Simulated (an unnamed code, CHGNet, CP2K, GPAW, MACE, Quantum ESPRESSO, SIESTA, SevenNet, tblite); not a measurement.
# Running random packing of Ge16S84 (at. %) (83 atoms) with tblite

Aim: run random packing of Ge16S84 (at. %) (83 atoms) in tblite and see how near its forces come to a plane-wave reference.

Method: the method is named at each step, in tblite 0.8.0.

## (1) Starting point

The cell holds 83 atoms: 13 Ge and 70 S. Its edges and angles: a = 12.944 Å, b = 12.944 Å, c = 12.944 Å, α = 90.0°, β = 90.0°, γ = 90.0°. 83 atoms (13 Ge, 70 S) packed at random in a cube at 2.44 g/cm³ and pushed apart as soft spheres; a start for melting by ab initio MD, not an equilibrated structure. Then every atom was moved at random, 0.03 Å r.m.s. a Cartesian component.

The yardstick, on the same geometry:

- method: Kohn-Sham DFT, PBE, PAW, plane waves (unnamed code); cutoff 420 eV, Γ point, fermi-dirac smearing of 0.05 eV; PAW set soft_2
- r.m.s. force component: 0.8084 eV/Å
- longest force: 3.012 eV/Å
- pressure: -6.789 GPa
- SCF cycles: 10
- time: 28 s on 4 threads of Intel Xeon Platinum 8259CL at 2.50GHz (Skylake/Cascade Lake), shared host
- CPU time: 1.7 min

## (2) GFN1-xTB

Method: GFN1-xTB tight binding, diagonalisation.

Contents of run.py:

```python
import numpy as np
from ase.io import read
from tblite.ase import TBLite

atoms = read("structure.xyz")
atoms.calc = TBLite(method="GFN1-xTB", electronic_temperature=580, accuracy=1.0, max_iterations=250, mixer_damping=0.4, verbosity=1)
energy = atoms.get_potential_energy()
forces = atoms.get_forces()
print(f"energy {energy:.6f} eV")
print("forces (eV/A)")
for i, (a, f) in enumerate(zip(atoms, forces)):
    print(f"{i:4d} {a.symbol:2s} {f[0]:10.5f} {f[1]:10.5f} {f[2]:10.5f}")
stress = -atoms.get_stress(voigt=False) * 160.21766
print("stress (GPa, compression positive)")
for row in stress:
    print(" ".join(f"{x:10.4f}" for x in row))
print("charges (e)")
print(np.array2string(atoms.get_charges(), precision=4, suppress_small=True, max_line_width=110, threshold=100000))
```

Contents of structure.xyz:

```xyz
83
Lattice="12.94450 0.00000 0.00000 0.00000 12.94450 0.00000 0.00000 0.00000 12.94450" Properties=species:S:1:pos:R:3 pbc="T T T"
Ge 3.64427 1.13057 12.54969
Ge 2.06439 9.68961 10.71352
Ge 7.21954 1.44810 3.95105
Ge 7.39701 7.68424 7.49642
Ge 2.77388 4.55646 2.00963
Ge 12.02557 3.04532 3.86911
Ge 4.16036 4.56099 5.80587
Ge 10.76413 10.15561 8.29924
Ge 0.05255 0.55118 12.31980
Ge 5.67060 8.88303 9.62773
Ge 6.00754 1.98012 1.59657
Ge 1.42001 7.18523 7.18251
Ge 2.52987 11.92396 2.58657
S 10.61928 12.53105 4.76901
S 1.92821 0.64231 4.24955
S 12.64794 8.72162 6.21582
S 4.60488 2.54994 9.56508
S 1.78129 2.91329 9.86979
S 12.74231 7.61939 2.66773
S 12.60108 0.49021 9.07151
S 7.66586 6.48545 4.23091
S 7.90404 5.36472 10.73837
S 12.31501 10.94224 11.24437
S 11.68047 5.73532 11.57730
S 2.10905 0.46924 9.86345
S 5.20136 9.38735 4.08088
S 6.89372 7.25759 0.88372
S 8.61573 9.68805 9.51473
S 0.15287 5.70231 1.02197
S 1.27387 10.97952 12.81104
S 10.28363 6.68247 4.08671
S 6.98343 11.08761 2.20768
S 0.99504 1.94478 2.32431
S 9.70941 12.06039 0.72256
S 11.56850 1.87087 7.44179
S 7.00168 12.63810 8.89106
S 2.94565 9.00031 1.14391
S 4.28372 9.34813 11.78493
S 9.28418 8.25911 5.85998
S 5.92651 0.89097 10.96464
S 8.06404 4.21758 6.91573
S 4.75037 6.10424 9.65129
S 2.66903 5.05729 12.37947
S 4.04140 6.70163 4.54261
S 4.53498 6.80661 2.21726
S 3.95778 7.46017 7.06122
S 6.04379 4.23363 8.41121
S 9.24600 3.15936 3.95493
S 7.79479 11.31246 11.36475
S 2.60042 8.66116 5.28692
S 3.93396 10.53993 8.85973
S 11.61406 9.86449 2.47861
S 8.32914 8.04850 11.68474
S 5.33663 0.13799 5.26207
S 10.55184 7.82586 9.47952
S 2.57311 7.76424 9.37803
[... 23 atom lines left out ...]
S 0.09178 11.69497 4.59141
S 1.47943 3.16118 4.83205
S 9.74333 5.32174 12.83098
S 8.96277 10.37618 3.26344
```

Run with:

```sh
$ OMP_NUM_THREADS=1 python run.py > output.txt
```

What it wrote:

```text
------------------------------------------------------------
  cycle        total energy    energy error   density error
------------------------------------------------------------
      1     -268.7245120311  -2.6825382E+02   4.6060420E-01
      2     -104.2352448328   1.6448927E+02   1.3812850E+00
      3     -159.7102571624  -5.5475012E+01   9.3727159E-01
      4     -258.3639663705  -9.8653709E+01   5.1015604E-01
      5     -274.4998823626  -1.6135916E+01   2.7107137E-01
      6     -273.6120374014   8.8784496E-01   2.6878322E-01
      7     -261.0529732835   1.2559064E+01   4.1800050E-01
      8     -276.2534577070  -1.5200484E+01   1.8167336E-01
      9     -276.2377117117   1.5745995E-02   1.6409692E-01
     10     -278.0102873120  -1.7725756E+00   9.6425468E-02
     11     -277.7709361734   2.3935114E-01   9.0973017E-02
     12     -277.9706222565  -1.9968608E-01   9.4760318E-02
     13     -278.4228917697  -4.5226951E-01   4.8942386E-02
     14     -278.5382761042  -1.1538433E-01   3.1221685E-02
     15     -278.5763683952  -3.8092291E-02   2.3683856E-02
     16     -278.5426795137   3.3688881E-02   2.8672109E-02
     17     -278.5893977139  -4.6718200E-02   1.7811192E-02
     18     -278.5996895267  -1.0291813E-02   1.3705240E-02
     19     -278.6044239392  -4.7344125E-03   1.0266542E-02
     20     -278.6087705488  -4.3466096E-03   8.1973848E-03
     21     -278.6097406015  -9.7005274E-04   7.6906034E-03
     22     -278.6132210265  -3.4804250E-03   3.8077833E-03
     23     -278.6137793939  -5.5836740E-04   2.1517187E-03
     24     -278.6140184117  -2.3901783E-04   1.0692906E-03
     25     -278.6140471401  -2.8728398E-05   7.2783274E-04
     26     -278.6140665031  -1.9362953E-05   5.8382609E-04
     27     -278.6140850351  -1.8532050E-05   3.1136985E-04
     28     -278.6140871786  -2.1435291E-06   2.4520254E-04
     29     -278.6140889039  -1.7253102E-06   1.7174643E-04
     30     -278.6140900630  -1.1590924E-06   1.1878744E-04
     31     -278.6140904234  -3.6040893E-07   9.3873389E-05
     32     -278.6140909304  -5.0691830E-07   4.3544568E-05
     33     -278.6140910355  -1.0514543E-07   1.9798649E-05
------------------------------------------------------------
energy -7581.475583 eV
forces (eV/A)
   0 Ge    2.36069    0.16537   -1.23664
   1 Ge    0.06758   -1.79846    1.37801
   2 Ge   -1.10664    1.01631    0.20977
   3 Ge    1.09433    1.74666   -0.97036
   4 Ge    1.73574    0.67537   -1.73798
   5 Ge    1.04133   -1.02569   -1.57920
   6 Ge   -0.15837   -0.70759   -1.54563
   7 Ge   -1.08586   -2.18194    1.31466
   8 Ge   -1.57180   -0.23933   -1.43881
   9 Ge   -0.61558   -0.47527    0.24509
  10 Ge    0.75766    0.79919    0.00963
  11 Ge   -1.01087    1.08996   -0.24922
  12 Ge   -0.09690   -0.18359    2.13660
  13 S     3.39157   -0.30345   -3.45796
  14 S    -0.30203   -1.63217   -1.58549
  15 S     1.91039    1.13353    2.16523
  16 S     1.67318   -0.59285   -0.28806
  17 S    -1.94317   -1.18099    1.18494
  18 S    -2.32953   -0.19737   -3.42335
  19 S     0.14112    1.33194   -1.88727
  20 S     2.48992   -1.46197    0.11274
  21 S     1.48435    1.95727    2.00668
  22 S     2.29995    1.47739    1.30412
  23 S    -0.83096   -0.50380    0.85510
[...]
75 S    -1.47879    1.91152    0.78063
  76 S     0.23938    1.61051   -0.35372
  77 S    -0.19267   -0.83810   -1.66105
  78 S     2.31267    0.05624    0.50174
  79 S    -1.43222    0.85157    1.17821
  80 S    -1.34673   -1.35368    1.42800
  81 S     1.49213   -1.33575   -2.01221
  82 S    -2.50532    0.73280   -3.38201
stress (GPa, compression positive)
  -18.1097     1.0497     0.0140
    1.0497   -14.5537     1.2303
    0.0140     1.2303   -15.8258
charges (e)
[ 0.3389  0.312   0.3235  0.3669  0.2791  0.3881  0.3487  0.3486  0.3179  0.3684  0.25    0.298   0.3133
 -0.0587  0.0325 -0.1328 -0.046  -0.0199  0.0035 -0.0762 -0.077  -0.0994 -0.1308  0.0402 -0.0375 -0.1326
 -0.0782 -0.0198 -0.0977 -0.0948 -0.0766 -0.1165 -0.1961 -0.0034 -0.0277 -0.0637 -0.127  -0.0428 -0.0211
 -0.0689 -0.0705 -0.0927 -0.1086 -0.0294 -0.0355 -0.0736 -0.022  -0.1131 -0.0861 -0.0281 -0.1301 -0.0321
 -0.0738 -0.1794 -0.1022 -0.0895 -0.0924 -0.0641  0.0486 -0.0072 -0.1592 -0.0602 -0.0458 -0.1141 -0.0305
  0.0371 -0.1209  0.0433 -0.0979 -0.0674 -0.0183 -0.1245  0.0354  0.1026 -0.0834 -0.0957 -0.1676 -0.07
  0.0089 -0.0161 -0.068   0.0067  0.0025]
```

Hardware: 1 thread of Intel Xeon Platinum 8259CL at 2.50GHz (Skylake/Cascade Lake), shared host.

Banners, paths, timers and routine set-up lines are dropped from the logs unmarked, and long logs keep their key lines alone; longer cuts are marked.

Numbers from this run, and their distance from the reference:

```
r.m.s. force component                  : 1.417 eV/Å
r.m.s. difference of force components   : 744.1 meV/Å
longest difference of force vectors     : 2412 meV/Å
force difference over r.m.s. force      : 92.04 %
slope of forces against the reference's : 1.613
correlation of force components         : 0.9202
pressure                                : -16.16 GPa
pressure difference                     : -9.374 GPa
```

Length of the force difference by element (eV/Å):

| element | atoms | mean | most |
| --- | --- | --- | --- |
| Ge | 13 | 1.2 | 1.9 |
| S | 70 | 1.2 | 2.4 |

A closer look about S74, whose charge lies farthest from its element's mean: 9 atoms, nearest first, numbered in the order of the input, with positions taken from that point.

| atom | x | y | z | distance (Å) | Mulliken charge (e) | Fx | Fy | Fz (eV/Å) |
| --- | --- | --- | --- | --- | --- | --- | --- | --- |
| S74 | 0.00 | 0.00 | 0.00 | 0.00 | 0.10 | 1.59 | 0.99 | 2.12 |
| S66 | 1.76 | -1.56 | -0.47 | 2.40 | 0.04 | 1.81 | 0.12 | 1.14 |
| S52 | 1.95 | 0.22 | 1.44 | 2.43 | -0.03 | -0.24 | -1.21 | -0.53 |
| S34 | 0.05 | 2.42 | -0.32 | 2.44 | 0.00 | 0.97 | 1.08 | -0.90 |
| S83 | -0.70 | 0.73 | 2.22 | 2.44 | 0.00 | -2.51 | 0.73 | -3.38 |
| S53 | -1.33 | -1.59 | -2.30 | 3.10 | -0.07 | -0.69 | -1.87 | 0.95 |
| S32 | -2.68 | 1.45 | 1.17 | 3.26 | -0.12 | 2.07 | -1.66 | 2.82 |
| S49 | -1.87 | 1.67 | -2.62 | 3.63 | -0.09 | 0.48 | -0.59 | -3.19 |
| S27 | -2.77 | -2.38 | -0.16 | 3.66 | -0.08 | -1.32 | 0.50 | -3.34 |

Atoms are counted from 1 here, from 0 in the log.

Forces lie 92 % from the reference's.

## (3) Results

```
force difference from the reference : tblite GFN1-xTB, 92 %
```

What this shows: Tight binding differs by 92 % (tblite GFN1-xTB); it is another model, with fitted parameters of its own, and the xTB methods hold dispersion. tblite GFN1-xTB, at 92 %: too far off to be of use; its pressure misses by -9.4 GPa. Periodic xTB results under one method name differ between programs and library versions. The reference's pressure of -6.8 GPa belongs to a cell and atoms that aren't relaxed at this level. The electronic-structure runs sample only Γ, in a cell whose shortest periodic width is 13 Å, which is coarse for a cell with partly filled levels.

[Also dropped from logs without a mark: logging warnings of Python, and SIESTA's first energy breakdown and zero terms.]

[Logs are printed without paths, hosts, clocks, repeated set-up lines and the standing remarks that a program may print on its own settings, such as how far it seeks lower states.]

[Hosts, paths, dates, database ids (printed as entryN), source tags and the programs' standing remarks are cut or masked in the printed files.]

[This study's Quantum ESPRESSO runs used version 7.5.]
